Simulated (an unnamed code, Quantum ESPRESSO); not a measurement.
# STM maps of 1T-NbSSe, 1 layer, part 2 of 4

Aim: filled- and empty-state images of 1T-NbSSe, 1 layer in the Tersoff-Hamann picture.

Quantum ESPRESSO 7.5; plane-wave DFT, PBEsol, GBRV ultrasoft pseudopotentials; geometry and cross-check by the unnamed code with PAW datasets.

So far. Step 2 (Relaxation with the unnamed code): The relaxation lowers the energy by 55 meV an atom.

### Step 3. Ground state

The faces differ, yet the run goes without a dipole correction: the window maps sit close to the surface, but its vacuum levels are no clean work functions.

Level of this step: plane-wave DFT, PBEsol, GBRV ultrasoft pseudopotentials (Quantum ESPRESSO 7.5).

File scf.in:

```
&control
  prefix = 'scf'
  outdir = './out'
  pseudo_dir = './pseudo'
  calculation = 'scf'
  tprnfor = .true.
/
&system
  ibrav = 0
  nat = 3
  ntyp = 3
  ecutwfc = 40
  ecutrho = 200
  occupations = 'smearing'
  smearing = 'gaussian'
  degauss = 0.01
  nspin = 2
  starting_magnetization(2) = 0.17
/
&electrons
  conv_thr = 1e-07
  mixing_beta = 0.4
  electron_maxstep = 120
  mixing_mode = 'local-TF'
/
ATOMIC_SPECIES
  Se  78.9710  se_pbesol_v1.uspp.F.UPF
  Nb  92.9064  nb_pbesol_v1.uspp.F.UPF
  S   32.0600  s_pbesol_v1.4.uspp.F.UPF
CELL_PARAMETERS angstrom
  3.40500000000807 0.00000000000000 0.00000000000000
  -1.70250000000404 2.94881649989301 0.00000000000000
  0.00000000000000 0.00000000000000 19.46277376840000
ATOMIC_POSITIONS crystal
  Se  0.666666666667 0.333333333333 0.417174210337
  Nb  -0.000000000000 -0.000000000000 0.505565305585
  S   0.333333333333 0.666666666667 0.583093987078
K_POINTS automatic
  12 12 1 0 0 0
```

Run with:

```
$ OMP_NUM_THREADS=1 mpirun -n 4 pw.x -nk 4 -in scf.in > scf.out
```

What it wrote:

```text
Program PWSCF v.7.5 starts
[citation notice left out]

     Parallel version (MPI & OpenMP), running on       4 processor cores
     Number of MPI processes:                 4
     Threads/MPI process:                     1

     MPI processes distributed on     1 nodes
[...]
Current dimensions of program PWSCF are:
     Max number of different atomic species (ntypx) = 10
     Max number of k-points (npk) =  40000
     Max angular momentum in pseudopotentials (lmaxx) =  4
     Message from routine setup:
     using ibrav=0 with symmetry is DISCOURAGED, use correct ibrav instead

     K-points division:     npool     =       4
     Subspace diagonalization in iterative solution of the eigenvalue problem:
     a serial algorithm will be used

     G-vector sticks info
     --------------------
     sticks:   dense  smooth     PW     G-vecs:    dense   smooth      PW
     Sum         583     451    139                63075    44951    7527

     Using Slab Decomposition

     bravais-lattice index     =            0
     lattice parameter (alat)  =       6.4345  a.u.
     unit-cell volume          =    1318.7613 (a.u.)^3
     number of atoms/cell      =            3
     number of atomic types    =            3
     number of electrons       =        25.00
     number of Kohn-Sham states=           17
     kinetic-energy cutoff     =      40.0000  Ry
     charge density cutoff     =     200.0000  Ry
     scf convergence threshold =      1.0E-07
     mixing beta               =       0.4000
     number of iterations used =            8  local-TF  mixing
     Exchange-correlation= SLA  PW   PSX  PSC
                           (   1   4  10   8   0   0   0)

     celldm(1)=   6.434517  celldm(2)=   0.000000  celldm(3)=   0.000000
     celldm(4)=   0.000000  celldm(5)=   0.000000  celldm(6)=   0.000000

     crystal axes: (cart. coord. in units of alat)
               a(1) = (   1.000000   0.000000   0.000000 )
               a(2) = (  -0.500000   0.866025   0.000000 )
               a(3) = (   0.000000   0.000000   5.715939 )

     reciprocal axes: (cart. coord. in units 2 pi/alat)
               b(1) = (  1.000000  0.577350 -0.000000 )
               b(2) = (  0.000000  1.154701  0.000000 )
               b(3) = (  0.000000 -0.000000  0.174949 )

     PseudoPot. # 1 for Se read from file:
     ./pseudo/se_pbesol_v1.uspp.F.UPF
     Pseudo is Ultrasoft + core correction, Zval =  6.0
     Generated by new atomic code, or converted to UPF format
     Using radial grid of  877 points,  6 beta functions with:
                l(1) =   0
                l(2) =   0
                l(3) =   1
                l(4) =   1
                l(5) =   2
                l(6) =   2
     Q(r) pseudized with  8 coefficients,  rinner =    1.300   1.300   1.300
                                                       1.300   1.300

     PseudoPot. # 2 for Nb read from file:
     ./pseudo/nb_pbesol_v1.uspp.F.UPF
     Pseudo is Ultrasoft + core correction, Zval = 13.0
     Generated by new atomic code, or converted to UPF format
     Using radial grid of  887 points,  6 beta functions with:
                l(1) =   0
                l(2) =   0
                l(3) =   1
                l(4) =   1
                l(5) =   2
                l(6) =   2
     Q(r) pseudized with  6 coefficients,  rinner =    1.000   1.000   1.000
                                                       1.000   1.000

     PseudoPot. # 3 for S  read from file:
     ./pseudo/s_pbesol_v1.4.uspp.F.UPF
     Pseudo is Ultrasoft + core correction, Zval =  6.0
     Generated by new atomic code, or converted to UPF format
     Using radial grid of  907 points,  6 beta functions with:
                l(1) =   0
                l(2) =   0
                l(3) =   1
                l(4) =   1
                l(5) =   2
                l(6) =   2
     Q(r) pseudized with  8 coefficients,  rinner =    1.300   1.300   1.300
                                                       1.300   1.300

     atomic species   valence    mass     pseudopotential
     Se                6.00    78.97100     Se( 1.00)
     Nb               13.00    92.90640     Nb( 1.00)
     S                 6.00    32.06000     S ( 1.00)

     Starting magnetic structure
     atomic species   magnetization
     Se              0.000
     Nb              0.170
     S               0.000

      6 Sym. Ops. (no inversion) found

   Cartesian axes

     site n.     atom                  positions (alat units)
         1        Se     tau(   1) = (   0.5000000   0.2886751   2.3845425  )
         2        Nb     tau(   2) = (   0.0000000   0.0000000   2.8897807  )
         3        S      tau(   3) = (  -0.0000000   0.5773503   3.3329299  )

     number of k points=    19  Gaussian smearing, width (Ry)=  0.0100
                       cart. coord. in units 2pi/alat
        k(    1) = (   0.0000000   0.0000000   0.0000000), wk =   0.0069444
        k(    2) = (   0.0000000   0.0962250   0.0000000), wk =   0.0416667
        k(    3) = (   0.0000000   0.1924501   0.0000000), wk =   0.0416667
        k(    4) = (   0.0000000   0.2886751   0.0000000), wk =   0.0416667
        k(    5) = (   0.0000000   0.3849002   0.0000000), wk =   0.0416667
        k(    6) = (   0.0000000   0.4811252   0.0000000), wk =   0.0416667
        k(    7) = (   0.0000000  -0.5773503   0.0000000), wk =   0.0208333
        k(    8) = (   0.0833333   0.1443376   0.0000000), wk =   0.0416667
        k(    9) = (   0.0833333   0.2405626   0.0000000), wk =   0.0833333
        k(   10) = (   0.0833333   0.3367877   0.0000000), wk =   0.0833333
[...]
k(   19) = (   0.3333333   0.5773503   0.0000000), wk =   0.0138889

     Dense  grid:    63075 G-vectors     FFT dimensions: (  30,  30, 180)

     Smooth grid:    44951 G-vectors     FFT dimensions: (  25,  25, 150)

     Generating pointlists ...
     new r_m :   0.3165 (alat units)  2.0363 (a.u.) for type    1
     new r_m :   0.3002 (alat units)  1.9318 (a.u.) for type    2
     new r_m :   0.3002 (alat units)  1.9318 (a.u.) for type    3

     Initial potential from superposition of free atoms

     starting charge      24.9974, renormalised to      25.0000

     negative rho (up, down):  1.431E-03 9.840E-04
     Starting wfcs are   21 randomized atomic wfcs

[...]
absolute magnetization    =     0.60 Bohr mag/cell

     iteration #  3     ecut=    40.00 Ry     beta= 0.40
[...]
negative rho (up, down):  3.002E-04 2.552E-04

[...]
total energy              =    -185.44467297 Ry
     estimated scf accuracy    <       0.02658217 Ry

     total magnetization       =     0.28 Bohr mag/cell
     absolute magnetization    =     0.42 Bohr mag/cell

     iteration #  4     ecut=    40.00 Ry     beta= 0.40
[...]
negative rho (up, down):  1.502E-04 1.503E-04

[...]
total energy              =    -185.44505372 Ry
     estimated scf accuracy    <       0.02235766 Ry

     total magnetization       =     0.22 Bohr mag/cell
     absolute magnetization    =     0.33 Bohr mag/cell

     iteration #  5     ecut=    40.00 Ry     beta= 0.40
[...]
negative rho (up, down):  1.171E-04 1.176E-04

[...]
total energy              =    -185.44791704 Ry
     estimated scf accuracy    <       0.00142839 Ry

     total magnetization       =     0.10 Bohr mag/cell
     absolute magnetization    =     0.16 Bohr mag/cell

     iteration #  6     ecut=    40.00 Ry     beta= 0.40
[...]
negative rho (up, down):  1.199E-04 1.186E-04

[...]
total energy              =    -185.44795142 Ry
     estimated scf accuracy    <       0.00419501 Ry

     total magnetization       =     0.05 Bohr mag/cell
     absolute magnetization    =     0.08 Bohr mag/cell

     iteration #  7     ecut=    40.00 Ry     beta= 0.40
[...]
negative rho (up, down):  1.704E-04 1.679E-04

[...]
total energy              =    -185.44845645 Ry
     estimated scf accuracy    <       0.00026927 Ry

     total magnetization       =     0.01 Bohr mag/cell
     absolute magnetization    =     0.01 Bohr mag/cell

     iteration #  8     ecut=    40.00 Ry     beta= 0.40
[...]
negative rho (up, down):  6.228E-04 6.053E-04

[...]
total energy              =    -185.44847140 Ry
     estimated scf accuracy    <       0.00018403 Ry

     total magnetization       =    -0.01 Bohr mag/cell
     absolute magnetization    =     0.02 Bohr mag/cell

     iteration #  9     ecut=    40.00 Ry     beta= 0.40
[...]
negative rho (up, down):  1.005E-03 9.899E-04

[...]
total energy              =    -185.44851733 Ry
     estimated scf accuracy    <       0.00019960 Ry

     total magnetization       =    -0.03 Bohr mag/cell
     absolute magnetization    =     0.04 Bohr mag/cell

     iteration # 10     ecut=    40.00 Ry     beta= 0.40
[...]
negative rho (up, down):  1.299E-03 1.292E-03

[...]
total energy              =    -185.44852864 Ry
     estimated scf accuracy    <       0.00004979 Ry

     total magnetization       =    -0.02 Bohr mag/cell
     absolute magnetization    =     0.03 Bohr mag/cell

     iteration # 11     ecut=    40.00 Ry     beta= 0.40
[...]
negative rho (up, down):  1.223E-03 1.220E-03

[...]
total energy              =    -185.44854489 Ry
     estimated scf accuracy    <       0.00001076 Ry

     total magnetization       =    -0.01 Bohr mag/cell
     absolute magnetization    =     0.02 Bohr mag/cell

     iteration # 12     ecut=    40.00 Ry     beta= 0.40
[...]
negative rho (up, down):  1.310E-03 1.309E-03

[...]
total energy              =    -185.44855126 Ry
     estimated scf accuracy    <       0.00000851 Ry

     total magnetization       =    -0.00 Bohr mag/cell
     absolute magnetization    =     0.01 Bohr mag/cell

     iteration # 13     ecut=    40.00 Ry     beta= 0.40
[...]
negative rho (up, down):  1.322E-03 1.321E-03

[...]
total energy              =    -185.44855217 Ry
     estimated scf accuracy    <       0.00000154 Ry

     total magnetization       =    -0.00 Bohr mag/cell
     absolute magnetization    =     0.00 Bohr mag/cell

     iteration # 14     ecut=    40.00 Ry     beta= 0.40
[...]
negative rho (up, down):  1.300E-03 1.299E-03

[...]
total energy              =    -185.44855236 Ry
     estimated scf accuracy    <       0.00000059 Ry

     total magnetization       =    -0.00 Bohr mag/cell
     absolute magnetization    =     0.00 Bohr mag/cell

     iteration # 15     ecut=    40.00 Ry     beta= 0.40
[...]
negative rho (up, down):  1.302E-03 1.302E-03

     Magnetic moment per site  (integrated on atomic sphere of radius R)
     atom   1 (R=0.316)  charge=  4.0490  magn= -0.0001
     atom   2 (R=0.300)  charge=  9.7606  magn=  0.0009
     atom   3 (R=0.300)  charge=  4.3092  magn=  0.0000

[...]
End of self-consistent calculation

 ------ SPIN UP ------------

          k = 0.0000 0.0000 0.0000 (  5703 PWs)   bands (ev):

   -55.9730 -32.0504 -31.9706 -31.9706 -14.5598 -13.4795  -5.9136  -3.6600
    -3.6600  -2.8097  -0.4295  -0.4295  -0.3648  -0.3648  -0.2045   3.3265
     3.3265

          k = 0.0000 0.0962 0.0000 (  5667 PWs)   bands (ev):

   -55.9712 -32.0460 -31.9915 -31.9753 -14.4715 -13.4559  -5.7944  -4.0274
    -3.6170  -2.5107  -1.3882  -1.0245  -0.3299   0.2326   0.2577   2.9322
     3.2759

          k = 0.0000 0.1925 0.0000 (  5665 PWs)   bands (ev):

   -55.9662 -32.0491 -32.0331 -31.9881 -14.2223 -13.3885  -5.4649  -4.5472
    -3.5312  -2.7360  -2.1488  -1.5195  -0.5277   0.6105   0.7311   2.4974
     3.2223

          k = 0.0000 0.2887 0.0000 (  5665 PWs)   bands (ev):

   -55.9594 -32.1256 -32.0167 -32.0055 -13.8644 -13.2812  -5.1777  -4.7485
    -3.9762  -3.5130  -2.2550  -1.7723  -0.8847   0.9022   1.0359   2.6851
     3.2906

          k = 0.0000 0.3849 0.0000 (  5631 PWs)   bands (ev):

   -55.9526 -32.2014 -32.0229 -31.9999 -13.5201 -13.1079  -5.4708  -4.9128
    -4.2903  -3.6105  -2.6716  -1.7909  -1.1961   1.2340   1.3024   3.3391
     3.4356

          k = 0.0000 0.4811 0.0000 (  5606 PWs)   bands (ev):

   -55.9476 -32.2561 -32.0356 -31.9875 -13.3444 -12.8549  -6.0952  -4.9967
    -4.1683  -3.7295  -2.8974  -1.7306  -1.3784   1.4073   1.7859   3.5497
     3.9813

[...]
the Fermi energy is    -0.4175 ev

!    total energy              =    -185.44855259 Ry
     estimated scf accuracy    <       0.00000008 Ry
     smearing contrib. (-TS)   =      -0.00136203 Ry
     internal energy E=F+TS    =    -185.44719056 Ry

     The total energy is F=E-TS. E is the sum of the following terms:
     one-electron contribution =    -844.10741975 Ry
     hartree contribution      =     422.73110438 Ry
     xc contribution           =     -56.03210932 Ry
     ewald contribution        =     291.96123413 Ry

     total magnetization       =     0.00 Bohr mag/cell
     absolute magnetization    =     0.00 Bohr mag/cell

     convergence has been achieved in  15 iterations

     negative rho (up, down):  1.302E-03 1.302E-03

     Forces acting on atoms (cartesian axes, Ry/au):

     atom    1 type  1   force =     0.00000000    0.00000000    0.01348467
     atom    2 type  2   force =     0.00000000    0.00000000   -0.00045630
     atom    3 type  3   force =     0.00000000   -0.00000000   -0.01302837

     Total force =     0.018756     Total SCF correction =     0.001003

[...]
=------------------------------------------------------------------------------=
   JOB DONE.
=------------------------------------------------------------------------------=
```

Numbers from this step:

| Quantity | Value |
| --- | --- |
| free energy | -2523.1561 eV |
| energy at zero smearing | -2523.1468 eV |
| Fermi energy | -0.4175 eV |
| site moments | -1.00e-4, 9.00e-4, 0 μB |

### Step 4. Potential by pp.x

The electrostatic potential (plot_num = 11) is written and averaged over planes.

File pot.in:

```
&inputpp
  prefix = 'scf'
  outdir = './out'
  filplot = 'pot.dat'
  plot_num = 11
/
```

Run with:

```
$ OMP_NUM_THREADS=1 mpirun -n 4 pp.x -in pot.in > pot.out
```

What it wrote:

```text
[banner, memory and clock lines left out]
Program POST-PROC v.7.5 starts

          URL

     ./out/scf.save/

     IMPORTANT: XC functional enforced from input :
     Exchange-correlation= PBESOL
                           (   1   4  10   8   0   0   0)
     Any further DFT definition will be discarded
     Please, verify this is what you really want

     negative rho (up, down):  1.302E-03 1.302E-03

     Calling punch_plot, plot_num =  11
     Writing data to file  pot.dat
     Message from routine chdens:
     namelist plot not found or invalid, exiting
```

Numbers from this step:

| Item | Value |
| --- | --- |
| slope of the potential above | -0.02998 eV/Å |
| upper vacuum line continued to the top atoms, over the Fermi level | 5.357 eV |
| slope of the potential below | -0.03002 eV/Å |
| lower vacuum line continued to the bottom atoms, over the Fermi level | 4.870 eV |

Electrostatic potential energy of an electron; zero at the Fermi level. Potential energy, planar mean against z:

```
z (Å)  potential energy, planar mean (eV)
  0.0                                5.11
  0.5                                5.10
  1.0                                5.08
  1.5                                5.07
  2.0                                5.05
  2.5                                5.04
  3.0                                5.02
  3.5                                5.01
  4.0                                4.99
  4.5                                4.98
  5.0                                4.96
  5.5                                4.93
  6.0                                4.85
  6.5                                4.55
  7.0                                3.17
  7.5                               -2.98
  8.0                               -14.4
  8.5                               -10.4
  9.0                               -5.02
  9.5                               -17.8
 10.0                               -22.6
 10.5                               -8.42
 11.0                               -9.17
 11.5                               -10.4
 12.0                              -0.234
 12.5                                4.17
 13.0                                5.08
 13.5                                5.25
 14.0                                5.27
 14.5                                5.26
 15.0                                5.25
 15.5                                5.23
 16.0                                5.22
 16.5                                5.20
 17.0                                5.19
 17.5                                5.17
 18.0                                5.16
 18.5                                5.14
 19.0                                5.13
```

The vacuum slopes by 30 meV/Å, alike on both sides: the field of the images of an uncorrected polar slab, so these levels are no clean work functions.

(Continued in part 3 of 4.)

[Logs are printed without paths, hosts, clocks, repeated set-up lines and the standing remarks that a program may print on its own settings, such as how far it seeks lower states.]

[Hosts, paths, dates, database ids (printed as entryN), source tags and the programs' standing remarks are cut or masked in the printed files.]

[Maps of the electrostatic potential energy from the unnamed code leave out the sawtooth potential of an applied field or a dipole correction, so their vacuum need not be flat; planar profiles and work functions include it.]
